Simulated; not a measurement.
Computed results, one entry a study.

## CeZnS3 (model cell, started as cubic perovskite with Ce in the octahedra): relaxing the cell for a phonon run

Symmetry: Pm-3m, No. 221, cubic system. Conventional cell: a = 5.220 Å, b = 5.220 Å, c = 5.220 Å, α = 90.00°, β = 90.00°, γ = 90.00°. Nearest to Zn lie 12 S at 3.69 Å. Nearest to Ce lie 6 S at 2.61 Å. Nearest to S lie 2 Ce at 2.61 Å. Farther neighbours and most contacts between anions are not listed.

```
method                                       : DFT PBEsol, scalar-relativistic, plane waves, PAW; PAW set soft_1
program                                      : unnamed code
settings of one run                          : cutoff 420 eV, 8×8×8 k-mesh, Methfessel-Paxton occupations, smearing width 0.2 eV, PAW set soft 1
cost                                         : 3 runs, 22 s in all on 4 threads of Arm Neoverse V1, shared host (the runs of this entry)
notes                                        : The structure was built from a prototype and need not be the compound’s stable phase. The runs are without spin polarisation, although Ce often carries a moment. The 4f shell is treated without a U, so valence and screening may be off. Spin-orbit coupling is left out, which can matter for the heavy elements here. The PAW files were made for PBE and serve the other functionals too. The starting cell was built on a prototype and not taken from a measurement, so the phase need not exist.
space group after relaxation (within 0.01 Å) : Pm-3m
lattice constant a                           : 5.220 Å
lattice constant b                           : 5.220 Å
lattice constant c                           : 5.220 Å
volume per atom                              : 28.5 Å³
```

The forces vanish by symmetry and the pressure is 0.008 GPa, within the tolerances set. The cell now holds 28.45 Å³/atom. The relaxation keeps the symmetry of its start, so it says nothing on stability against lower symmetry.

[Logs are printed without paths, hosts, clocks, repeated set-up lines and the standing remarks that a program may print on its own settings, such as how far it seeks lower states.]

[Hosts, paths, dates, database ids (printed as entryN), source tags and the programs' standing remarks are cut or masked in the printed files.]
